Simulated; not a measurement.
## A low-energy model for TlCoBr3 (cubic perovskite) (Pm-3m): bands, U and J

Wanted: the parameters of a Hubbard-Kanamori model for TlCoBr3 (cubic perovskite) (Pm-3m).

Main program and level: unnamed code; non-magnetic PBEsol, then constrained RPA, plane waves, PAW.

The structure was built from a prototype and need not be the compound's stable phase.

## Step 1: Starting point

The structure is cubic, space group Pm-3m (No. 221). Conventional cell: a = 4.903 Å, b = 4.903 Å, c = 4.903 Å, α = 90.00°, β = 90.00°, γ = 90.00°. Tl has 12 Br at 3.47 Å nearest. Nearest to Co lie 6 Br at 2.45 Å. Nearest to Br lie 2 Co at 2.45 Å and 4 Tl at 3.47 Å. Farther neighbours and most contacts between anions are not listed.

As a file:

```cif
data_structure
_symmetry_space_group_name_H-M 'Pm-3m'
_symmetry_Int_Tables_number 221
_cell_length_a 4.9028
_cell_length_b 4.9028
_cell_length_c 4.9028
_cell_angle_alpha 90.000
_cell_angle_beta 90.000
_cell_angle_gamma 90.000
_cell_volume 117.85
loop_
_atom_site_label
_atom_site_type_symbol
_atom_site_symmetry_multiplicity
_atom_site_Wyckoff_symbol
_atom_site_fract_x
_atom_site_fract_y
_atom_site_fract_z
_atom_site_occupancy
Tl1 Tl 1 a 0.00000 0.00000 0.00000 1
Co1 Co 1 b 0.50000 0.50000 0.50000 1
Br1 Br 3 c 0.00000 0.50000 0.50000 1
```

The structure was relaxed with PBEsol. The structure type comes from a generator and need not be one that this composition takes. The structure was generated from a model, not taken from a measurement. The runs that relaxed it are not among those shown. The program's search for lower electronic states was switched off, so nothing shows that the state found is the lowest. Spin-orbit coupling is left out unless a step names it. The default PAW set here is soft_2. Its files were made with PBE.

## Step 2: PBEsol bands and orbital weights

This step: DFT, PBEsol, plane waves, PAW.

The input, input.yaml:

```yaml
crystal:
  lattice:
    - [0.0, -4.90276825, 0.0]
    - [0.0, 0.0, 4.90276825]
    - [-4.90276825, 0.0, 0.0]
  atoms:
    - { symbol: Tl, position: [0.0, 0.0, 0.0] }
    - { symbol: Co, position: [0.5, 0.5, 0.5] }
    - { symbol: Br, position: [0.5, 0.5, 0.0] }
    - { symbol: Br, position: [0.5, 0.0, 0.5] }
    - { symbol: Br, position: [0.0, 0.5, 0.5] }
kpoints:
  mp_grid: { grid: [6, 6, 6] }
  band_path:
    path:
      - [[0.0, 0.0, 0.0], [0.0, 0.5, 0.0], [0.5, 0.5, 0.0], [0.0, 0.0, 0.0], [0.5, 0.5, 0.5], [0.0, 0.5, 0.0]]
      - [[0.5, 0.5, 0.5], [0.5, 0.5, 0.0]]
    npoints: 10
hamiltonian:
  xc: pbesol
scf:
  occupations: { method: gaussian, width: 0.08 }
  n_extra_bands: 19
  max_iter: 150
  lower_state_search: "off"
output:
  eigenvalues: true
  forces: true
  stress: true
  fatbands: true
  write_density: true
  write_potential: true
  elf: true
  volumetric_format: npy
```

The run is started by

```
> dft run input.yaml --threads 4 --pin off --max-ram 9216MiB --backend cpu --events-out ev --progress --plain --runs-dir out
```

Numbers of over 12 decimals in the logs are rounded to 6 here.

Output:

```text
scf.n_extra_bands = 19 over 26 filled bands (N_el = 51.0): the run solves 45 bands
Engine: dft, aarch64-unknown-linux-gnu
Pseudopotentials: kind: paw
Pseudopotential: Tl, paw, valence charge 13, recommended cutoff 420 eV (normal), Tl.paw
Pseudopotential: Co, paw, valence charge 17, recommended cutoff 420 eV (normal), Co.paw
Pseudopotential: Br, paw, valence charge 7, recommended cutoff 420 eV (normal), Br.paw
Functional definition: PBEsol
  exchange = pbesol_x
  correlation = pbesol_c
Crystal: 5 atoms, lattice volume = 117.849 Å³
Basis set: ecut = 420 eV, 2325 PW (Γ), exchange–correlation on 72×72×72 points (8 copies of the dense FFT grid, shifted against one another)
Bands: 45, of which v1, the nominal top of the filled ones, is band 26 counted from 1 (25 counted from 0)
Symmetry: 48 space group operations
Space group: Pm-3m (ITA 221), of the structure as read, at distance tolerance 4.9e-5 Å
k-points: 20 of 216
Non-local potential: Tl, projectors of the file, l = 0: 2, l = 1: 2, l = 2: 2, l = 3: 1
Non-local potential: Co, projectors of the file, l = 0: 3, l = 1: 2, l = 2: 3, l = 3: 1
Non-local potential: Br, projectors of the file, l = 0: 2, l = 1: 2, l = 2: 2
PAW form: soft (Blöchl's): semilocal exchange-correlation on the pseudo side does not see the compensation charge
PAW frozen core: Tl, regenerated for the run's functional, and the local potential with it (the file was generated under x = pbe(κ = 0.804, μ = 0.219515), c = pbe(β = 0.066725))
PAW frozen core: Co, regenerated for the run's functional, and the local potential with it (the file was generated under x = pbe(κ = 0.804, μ = 0.219515), c = pbe(β = 0.066725))
PAW frozen core: Br, regenerated for the run's functional, and the local potential with it (the file was generated under x = pbe(κ = 0.804, μ = 0.219515), c = pbe(β = 0.066725))
PAW one-centre angular grid: Tl, 590 points (default); XC on 64 Gauss nodes
PAW one-centre angular grid: Co, 590 points (default); XC on 64 Gauss nodes
PAW one-centre angular grid: Br, 110 points (default); XC on 64 Gauss nodes
Initial density: superposition of atomic densities (neutral atoms: chi_scale 0, normalization atom), corrected by the library's trained network
Initial wavefunctions: pseudopotential atomic-orbital guess
Functional: x = pbesol(κ = 0.804, μ = 0.123457), c = pbesol(β = 0.046)
SCF iter   1: F=—  HF=-24599.762357 eV  |F-HF|=—  |Δ(HF+E_count)|=         —  Δρ=7.40e-3  dr2=2.61e-2  ethr=1.77e-3  ⟨swp⟩=6.2  Hψ=4232  notcnv=0  defer=168
preconditioner: auto → Kerker (q_TF=auto, 2.373 Å⁻¹)  [metal: Δε(μ)=0.030 eV  Ē_g=14.914 eV  σ=0.080 eV  W_gap=0.21  n_scr=26 (ndim 8)  ℏωp=22.4 eV  f_vac=0.003  D(μ)=6.96/eV (n_scr^D=80)]
SCF iter   2: F=—  HF=-24599.757551 eV  |F-HF|=—  |Δ(HF+E_count)|=   4.81e-3  Δρ=3.26e-3  dr2=7.94e-3  ethr=5.11e-5  ⟨swp⟩=2.0  Hψ=1483  notcnv=0  defer=198
SCF iter   3: F=—  HF=-24599.755805 eV  |F-HF|=—  |Δ(HF+E_count)|=   1.75e-3  Δρ=6.05e-4  dr2=8.81e-4  ethr=1.56e-5  ⟨swp⟩=2.8  Hψ=1152  notcnv=0  defer=198
SCF iter   4: F=—  HF=-24599.755656 eV  |F-HF|=—  |Δ(HF+E_count)|=   1.49e-4  Δρ=2.60e-4  dr2=1.93e-4  ethr=1.73e-6  ⟨swp⟩=3.0  Hψ=1099  notcnv=0  defer=198
SCF iter   5: F=—  HF=-24599.755622 eV  |F-HF|=—  |Δ(HF+E_count)|=   3.45e-5  Δρ=1.57e-4  dr2=3.44e-5  ethr=3.78e-7  ⟨swp⟩=2.0  Hψ=832  notcnv=0  defer=198
SCF iter   6: F=—  HF=-24599.755620 eV  |F-HF|=—  |Δ(HF+E_count)|=   2.09e-6  Δρ=4.99e-5  dr2=6.77e-6  ethr=6.75e-8  ⟨swp⟩=2.8  Hψ=1113  notcnv=0  defer=198
SCF iter   7: F=—  HF=-24599.755618 eV  |F-HF|=—  |Δ(HF+E_count)|=   1.51e-6  Δρ=2.39e-5  dr2=6.45e-7  ethr=1.33e-8  ⟨swp⟩=2.3  Hψ=902  notcnv=0  defer=198
SCF iter   8: F=-24599.755618 eV  HF=-24599.755618 eV  |F-HF|=4.22e-9  |Δ(HF+E_count)|=   3.77e-8  Δρ=2.93e-6  dr2=8.15e-9  ethr=1.96e-10  ⟨swp⟩=16.9  Hψ=8090  notcnv=0
SCF 1 converged in 8 iterations: F = -24599.755618 eV  dr2 = 8.15e-9
  greatest PAW one-centre occupation: 1.002 electrons in one spin orbital (limit 2), on the Co atom at site 1 (counted from 0), in its partial waves of l = 1
NSCF: frozen V_eff on 62 k-points
SCF converged after 8 iterations
Free energy (F): -24599.755618 eV
Harris-Foulkes:  -24599.755618 eV  (|F-HF|=4.22e-9)
Internal energy: -24599.730739 eV  (E = F + TS)
E sigma→0 (E₀):  -24599.743179 eV
Entropy (-TS):   -0.024879 eV (-4.976 meV/atom)
Fermi energy:    7.246921 eV
--- Per-component energies (eV) ---
  E_band       = -426.904834
  E_kinetic    = 1184.017172
  E_local      = -6129.263261  (includes V_loc(G=0)·N_el)
  E_nonlocal   = 998.654509
  E_hartree    = 2488.459792
  E_xc         = -1169.427236
  E_vxc        = -655.863150  (∫ρ·V_xc dr)
  E_paw        = -18112.174289  (= ΣΔE_a)
  E_vpaw       = -801.364466  (= ΣTr[D̂ρ^β])
  E_aug_tail   = 0.000108  (compensation charges beyond the density's cutoff)
  E_ewald      = -3860.501030
  E_core_change = 0.503495  (= ΣΔE_core)
  E_smearing   = -0.024879  (= −TS)
  E_closure    = 0.000000  (closes the sum)
  Σ components = -24599.755618   (vs F -24599.755618, Δ=0.00e0)
--- Forces (eV/Å), atoms counted from 1 ---
  atom   1  Tl     0.00000000     0.00000000    -0.00000000
  atom   2  Co    -0.00000000     0.00000000    -0.00000000
  atom   3  Br    -0.00000000    -0.00000000    -0.00000000
  atom   4  Br    -0.00000000    -0.00000000     0.00000000
  atom   5  Br    -0.00000000     0.00000000     0.00000000
  max |Σ_I F_I| component: 3.12e-28 eV/Å
--- Stress (GPa, compression-positive) ---
        0.192534       0.000000       0.000000
        0.000000       0.192534       0.000000
        0.000000       0.000000       0.192534
  P = ⅓ Tr σ = 0.1925 GPa (1.925 kbar)
--- Band table (eV; the first three rows and the last of 20) ---
  k-point 0: bands = [... 22 lower, 6.2779, 6.2779, 6.2779, 6.5541, 6.5541, 9.8279, 12.9048, 12.9048, ... 15 higher]
  k-point 1: bands = [... 22 lower, 6.2796, 6.5545, 6.5990, 6.5990, 6.9358, 10.4673, 11.6422, 12.4388, ... 15 higher]
  k-point 2: bands = [... 22 lower, 6.2829, 6.5551, 6.9528, 6.9528, 7.2092, 10.2325, 11.8386, 11.8386, ... 15 higher]
  k-point 19: bands = [... 22 lower, 7.0292, 7.0292, 7.0292, 9.3809, 9.3809, 12.9241, 12.9241, 12.9241, ... 15 higher]
```

Run time: 6.4 s. Hardware: 4 threads of Arm Neoverse V1, shared host; peak memory 0.52 GiB; 23 s of CPU time.

This step gave:

| Property | Result |
| --- | --- |
| pressure | 0.1925 GPa |

Electronic bands along the path, in eV, zero at the Fermi level:

```csv
point,band 22,band 23,band 24,band 25,band 26,band 27,band 28,band 29
Γ,-1.66,-0.97,-0.97,-0.97,-0.69,-0.69,2.58,5.66
halfway,-1.74,-0.97,-0.69,-0.45,-0.45,-0.14,3.64,3.95
X,-1.23,-0.96,-0.69,-0.17,-0.17,0.03,2.32,4.36
halfway,-1.41,-0.47,-0.40,-0.14,-0.02,1.06,3.25,3.63
M,-0.86,-0.44,-0.11,-0.11,0.08,2.12,3.03,4.26
halfway,-1.66,-0.50,-0.43,-0.42,-0.27,0.63,3.32,4.16
Γ,-1.66,-0.97,-0.97,-0.97,-0.69,-0.69,2.58,5.66
halfway,-1.54,-0.39,-0.39,-0.27,0.61,0.61,2.81,4.84
R,-0.87,-0.22,-0.22,-0.22,2.13,2.13,5.68,5.68
halfway,-1.37,-0.45,-0.21,-0.08,0.55,1.24,3.70,3.93
X,-1.23,-0.96,-0.69,-0.17,-0.17,0.03,2.32,4.36
jump to R,-0.87,-0.22,-0.22,-0.22,2.13,2.13,5.68,5.68
halfway,-0.86,-0.21,-0.21,-0.13,0.73,2.12,4.38,4.83
M,-0.86,-0.44,-0.11,-0.11,0.08,2.12,3.03,4.26
```

Of the projections kept (Co 3d, Br 4p), the largest for each band there; the rest of the weight can lie on other orbitals:

```csv
point,band 22,band 23,band 24,band 25,band 26,band 27,band 28,band 29
Γ,Br 4p 0.93,Co 3d 0.97,Co 3d 0.97,Co 3d 0.97,Co 3d 0.95,Co 3d 0.95,-,Br 4p 0.12
X,Br 4p 0.63,Co 3d 0.97,Co 3d 0.95,Co 3d 0.82,Co 3d 0.82,Co 3d 0.71,Co 3d 0.01,Br 4p 0.09
M,Br 4p 1.00,Co 3d 0.87,Co 3d 0.79,Co 3d 0.79,Co 3d 0.76,Co 3d 0.55,-,Br 4p 0.18
Γ,Br 4p 0.93,Co 3d 0.97,Co 3d 0.97,Co 3d 0.97,Co 3d 0.95,Co 3d 0.95,-,Br 4p 0.12
R,Br 4p 1.00,Co 3d 0.90,Co 3d 0.90,Co 3d 0.90,Co 3d 0.54,Co 3d 0.54,-,-
X,Br 4p 0.63,Co 3d 0.97,Co 3d 0.95,Co 3d 0.82,Co 3d 0.82,Co 3d 0.71,Co 3d 0.01,Br 4p 0.09
```

Valence density in the ac plane at fractional y = 0.500, with atoms of Co and Br within 0.2 Å of it. It is the smooth field of the valence electrons, not physical close to the nuclei.

Values in e/Å³, 14 rows by 14 columns, each cell a mean:
```
 0  0  0  0  1  1  1  1  1  1  0  0  0  0
 0  0  0  0  0  1  1  1  1  1  0  0  0  0
 0  0  0  0  0  0  1  1  1  0  0  0  0  0
 0  0  0  0  0  0  0  0  0  0  0  0  0  0
 1  1  0  0  0  0  1  1  1  0  0  0  1  1
 1  1  1  0  0  2  8 11  4  1  0  1  1  1
 0  1  1  1  0  3 23 36 11  1  0  1  1  1
 1  1  1  0  0  3 15 23  8  1  0  1  1  1
 1  1  1  0  0  1  3  3  2  0  0  0  1  1
 1  0  0  0  0  0  0  0  0  0  0  0  0  1
 0  0  0  0  0  0  0  1  0  0  0  0  0  0
 0  0  0  0  0  1  1  1  1  0  0  0  0  0
 0  0  0  0  0  1  1  1  1  1  0  0  0  0
 0  0  0  0  1  1  1  0  1  1  0  0  0  0
```
Columns run along a (4.9 Å), rows up along c (4.9 Å). Atoms in or near the plane, at fractional coordinates: Co at (0.50, 0.50), Br at (0.50, 0.00), Br at (0.00, 0.50).

ELF in the ac plane at fractional y = 0.500, with atoms of Co and Br within 0.2 Å of it. It is the smooth field of the valence electrons, not physical close to the nuclei.

Ten even steps from '_' (0.01) to '@' (0.95), each cell a mean:
```
____..**@@%%::__==@@%%==____
______--##%%##**%%%%++..____
==--....--**######++::__..==
%%##==....::----::::..::++%%
@@@@##--............::++%%@@
--**%%++..::****==..::##%%==
__::%%**..--%%@@**..--##**__
..==%%++..--##%%**..--####::
##%%%%==....----::..::**%%%%
@@%%++::..............--##@@
**++::..::==++**++--....--**
::..__::++%%%%%%%%##==..__..
____..++%%%%==::**@@##--____
____::**@@##..__--@@%%==____
```
Columns run along a (4.9 Å), rows up along c (4.9 Å). Atoms in or near the plane, at fractional coordinates: Co at (0.50, 0.50), Br at (0.50, 0.00), Br at (0.00, 0.50).

(Continued in part 2 of 2.)

[Paths, hosts, dates, memory and timing lines, banners, echoed tables and standing remarks are left out of the program output.]

[Logs are printed without paths, hosts, clocks, repeated set-up lines and the standing remarks that a program may print on its own settings, such as how far it seeks lower states.]

[Runs of the session that timed out or met a known fault of the program may be left out.]

[Hosts, paths, dates, database ids (printed as entryN), source tags and the programs' standing remarks are cut or masked in the printed files.]
